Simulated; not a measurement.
# Simulated STM of Cr(110)-(2x1)-Ge surface alloy, part 4 of 4

What would an STM show on Cr(110)-(2x1)-Ge surface alloy at several biases?

Plane-wave DFT, r2SCAN, built-in PAW (the session's first sound run).

So far, work function, upper face (eV): step 2 (relaxation, r2SCAN) 4.28; step 3 (band densities for the images, r2SCAN) 4.28; step 4 (another functional: hamiltonian.xc = "lda") 4.53; step 5 (another functional: hamiltonian.xc = "rpbe") 4.10.

### 7. Varying the input: hamiltonian.xc = "pbe"

This step: plane-wave DFT, r2SCAN, built-in PAW; Tersoff-Hamann images, but for the change named below.

Another changed input: it repeats the earlier run that gave the images with hamiltonian.xc from r2scan to pbe; its output block differs too.

File input.yaml:

```yaml
crystal:
  lattice:
    - [4.9883063258, 0.0, 0.0]
    - [0.8313843876, 2.3515101531, 0.0]
    - [0.0, 0.0, 23.4094025895]
  atoms:
    - { symbol: Cr, position: [0.0, 0.0, 0.3631019616] }
    - { symbol: Cr, position: [0.5, 0.0, 0.3631019616] }
    - { symbol: Cr, position: [0.25, 0.5, 0.4500955327] }
    - { symbol: Cr, position: [0.75, 0.5, 0.4500955327] }
    - { symbol: Cr, position: [-0.001853986, -0.0232467012, 0.5347128803] }
    - { symbol: Cr, position: [0.501853986, 0.0232467012, 0.5347128803] }
    - { symbol: Cr, position: [0.25, 0.5, 0.6139015182] }
    - { symbol: Ge, position: [0.75, 0.5, 0.6275788891] }
kpoints:
  mp_grid: { grid: [14, 26, 1] }
hamiltonian:
  xc: pbe
scf:
  occupations: { method: fermi_dirac, width: 0.05 }
  convergence: { dr2_threshold: 1.0e-09 }
  n_extra_bands: 18
efield:
  axis: 3
  dipole_correction: true
  ramp_position: 0.97
  ramp_width: 0.06
output:
  band_densities: [{ e_range: [-0.4, 0] }, { e_range: [0, 0.4] }]
  write_potential: true
  write_density: true
  volumetric_format: npy
```

Command:

```bash
$ dft run input.yaml --threads 4 --pin off --max-ram 6144MiB --backend cpu --events-out ev --progress --plain --runs-dir out
```

Numbers of over 12 decimals in the logs are rounded to 6 here.

The program printed:

```text
[...]
Crystal: 8 atoms, lattice volume = 274.594 Å³
Basis set: ecut = 420 eV, 5365 PW (Γ)
Bands: 74, of which v1, the nominal top of the filled ones, is band 56 counted from 1 (55 counted from 0)
Symmetry: 2 space group operations
[...]
k-points: 184 of 364
[...]
SCF iter   1: F=—  HF=-27935.473447 eV  |F-HF|=—  |Δ(HF+E_count)|=         —  Δρ=8.55e-3  dr2=6.68e-1  ethr=1.77e-3  p=0.014 e·Å  D=9.35e-3 V/Å  ΔV_dip=-0.22 eV  dr2_dipole=1.52e-3  V_vac-E_F(+/−)=4.14/4.36 eV  ⟨swp⟩=8.9  Hψ=59854  notcnv=0  defer=48
[...]
SCF iter  13: F=-27935.442271 eV  HF=-27935.442271 eV  |F-HF|=4.77e-10  |Δ(HF+E_count)|=  2.26e-10  Δρ=2.96e-7  dr2=3.75e-10  ethr=1.00e-12  p=0.040 e·Å  D=2.64e-2 V/Å  ΔV_dip=-0.62 eV  dr2_dipole=2.36e-11  V_vac-E_F(+/−)=4.24/4.86 eV  ⟨swp⟩=9.7  Hψ=35516  notcnv=0
SCF 1 converged in 13 iterations: F = -27935.442271 eV  dr2 = 3.75e-10
[...]
SCF converged after 13 iterations
Free energy (F): -27935.442271 eV
[...]
Internal energy: -27935.378670 eV  (E = F + TS)
E sigma→0 (E₀):  -27935.410471 eV
Entropy (-TS):   -0.063602 eV (-7.950 meV/atom)
Fermi energy:    3.671312 eV
Dipole field:    D = 0.026455 V/Å  (p = 0.040145 e·Å, saw-weighted, corrected)
Work function:   Φ+ = 4.2386 eV   Φ− = 4.8579 eV
[...]
--- Band table (eV; the first three rows and the last of 184) ---
  k-point 0: bands = [... 52 lower, 2.9296, 2.9655, 3.3493, 3.9843, 4.0354, 4.4039, 4.4951, 4.5434, ... 14 higher]
  k-point 1: bands = [... 52 lower, 2.8646, 2.9306, 3.3450, 3.9096, 3.9488, 4.3699, 4.4488, 4.5118, ... 14 higher]
  k-point 2: bands = [... 52 lower, 2.7756, 2.8538, 3.3410, 3.6685, 3.8234, 4.1298, 4.2765, 4.4643, ... 14 higher]
  k-point 183: bands = [... 52 lower, 3.0098, 3.1353, 3.1879, 3.8262, 3.9927, 4.0636, 4.4011, 4.4906, ... 14 higher]
--- Band densities, each state counted as filled ---
  window                                       electrons  max residual (eV)  cut levels
  e_range: [-0.4, 0]                            2.857143             5.2e-6           0
  e_range: [0, 0.4]                             3.620879             3.0e-5           0
```

Wall time 2.8 min (4 threads of Arm Neoverse V1, shared host); peak memory 3.6 GiB.

This step gave:

| Item | Value |
| --- | --- |
| energy at zero smearing | -27935.4105 eV |
| work function, upper face | 4.239 eV |
| work function, lower face | 4.858 eV |
| dipole along the normal | 0.04015 e·Å |
| decay constant at -0.4 V | 1.153 Å⁻¹ |
| decay constant at +0.4 V | 1.094 Å⁻¹ |
| step between the vacuum levels | -0.6193 eV |

Tip height over the top atom over a1 and a2. Constant current at the density 1.186e-04 e/Å^3, sample bias -0.4 V.

Ten even steps from '_' (2.77 Å) to '@' (3.15 Å):
```
++##%%@@@@@@@@%%##++==::..____..::==
++##%%@@@@@@@@%%##++==::..____..::==
++##%%@@@@@@@@%%##++==::..____..::==
++##%%@@@@@@@@%%##++==::______..::==
++##%%@@@@@@@@%%##++==::______..::==
++##%%@@@@@@@@%%##++==::______..::==
++##%%@@@@@@@@%%##++==::______..::==
++##%%@@@@@@@@%%##++==::________::==
++##%%@@@@@@@@%%##++==::________::==
++##%%@@@@@@@@%%##++==::________::==
++##%%@@@@@@@@%%##++==::..______::==
++##%%@@@@@@@@%%##++==::..______::==
++##%%@@@@@@@@%%##++==::..______::==
++##%%@@@@@@@@%%##++==::..______::==
++##%%@@@@@@@@%%##++==::..____..::==
++##%%@@@@@@@@%%##++==::..____..::==
++##%%@@@@@@@@%%##++==::..____..::==
++##%%@@@@@@@@%%##++==::..____..::==
```
Columns: a1 from 0 to 0.944; rows upwards: a2 from 0 to 0.944.

Tip height over the top atom over a1 and a2. Constant current at the density 1.800e-04 e/Å^3, sample bias +0.4 V.

Ten even steps from '0' (2.64 Å) to '9' (3.20 Å):
```
678999987642000124
678999987642100124
678999987642100124
678999987642100124
678999987642100134
678999987642100134
678999987643100134
678999987643100134
678999987643100134
678999987643100134
678999987643100134
678999987643100124
678999987643100124
678999987642100124
678999987642100124
678999987642100124
678999987642100024
678999987642000024
```
Columns: a1 from 0 to 0.944; rows upwards: a2 from 0 to 0.944.

| quantity | this run | earlier run | difference |
| --- | --- | --- | --- |
| work function, upper face (eV) | 4.239 | 4.277 | -0.038 |
| work function, lower face (eV) | 4.858 | 4.947 | -0.089 |
| dipole along the normal (e·Å) | 0.04015 | 0.04345 | -0.0033 |
| decay constant at -0.4 V (Å⁻¹) | 1.153 | 1.190 | -0.037 |
| corrugation at -0.4 V, setpoint from 3 Å (Å) | 0.3846 | 0.3844 | 1.6e-4 |
| decay constant at +0.4 V (Å⁻¹) | 1.094 | 1.134 | -0.039 |
| corrugation at +0.4 V, setpoint from 3 Å (Å) | 0.5650 | 0.5846 | -0.020 |

What moves beyond 0.01 in its unit (for the dipole 0.5 % and 5e-5 e·Å, for corrugations under 0.1 Å a tenth of their size): dipole along the normal (-0.0033 e·Å), work function, lower face (-0.0893 eV), decay constant at +0.4 V (-0.0394 Å⁻¹), work function, upper face (-0.0384 eV) and decay constant at -0.4 V (-0.0371 Å⁻¹), among others.

### 8. Outcome

```
work function                                                          : 4.28 eV
filled states, sample bias -0.05 V, setpoint the mean density at 3 Å   : corrugation 0.44 Å, highest 1.2 Å off the nearest upper atom (Cr)
filled states, sample bias -0.05 V, setpoint the mean density at 4.5 Å : corrugation 0.39 Å, highest over Cr
filled states, sample bias -0.4 V, setpoint the mean density at 3 Å    : corrugation 0.38 Å, highest 1.2 Å off the nearest upper atom (Cr)
filled states, sample bias -0.4 V, setpoint the mean density at 4.5 Å  : corrugation 0.32 Å, highest 1.2 Å off the nearest upper atom (Cr)
filled states, sample bias -1.2 V, setpoint the mean density at 3 Å    : corrugation 0.28 Å, highest 1.2 Å off the nearest upper atom (Cr)
filled states, sample bias -1.2 V, setpoint the mean density at 4.5 Å  : corrugation 0.25 Å, highest 1.2 Å off the nearest upper atom (Cr)
empty states, sample bias +0.05 V, setpoint the mean density at 3 Å    : corrugation 0.47 Å, highest over Cr
empty states, sample bias +0.05 V, setpoint the mean density at 4.5 Å  : corrugation 0.35 Å, highest over Cr
empty states, sample bias +0.4 V, setpoint the mean density at 3 Å     : corrugation 0.58 Å, highest over Cr
empty states, sample bias +0.4 V, setpoint the mean density at 4.5 Å   : corrugation 0.45 Å, highest over Cr
empty states, sample bias +1.2 V, setpoint the mean density at 3 Å     : corrugation 0.42 Å, highest over Cr
empty states, sample bias +1.2 V, setpoint the mean density at 4.5 Å   : corrugation 0.31 Å, highest over Cr
```

In words: The bright spots lie over a site between the upper atoms or, by bias and height, over Cr in the filled states and over Cr in the empty states, with corrugations from 0.25 to 0.58 Å. Between 3 and 5 Å the density falls as exp(−2κz) with κ from 1.11 to 1.23 Å⁻¹, so the current drops by a factor of 9.1 to 12 per ångström. Windows of 0.1 eV or less hold few states of the mesh, so their images are sensitive to sampling. The Tersoff-Hamann model takes an s-wave tip and leaves out forces between tip and sample. The in-plane cell was held at the value typed in, not relaxed. The main runs have no spin polarisation; a magnetic state could lie lower and would change these results. Spin-orbit coupling is left out.

[Logs are printed without paths, hosts, clocks, repeated set-up lines and the standing remarks that a program may print on its own settings, such as how far it seeks lower states.]

[Hosts, paths, dates, database ids (printed as entryN), source tags and the programs' standing remarks are cut or masked in the printed files.]
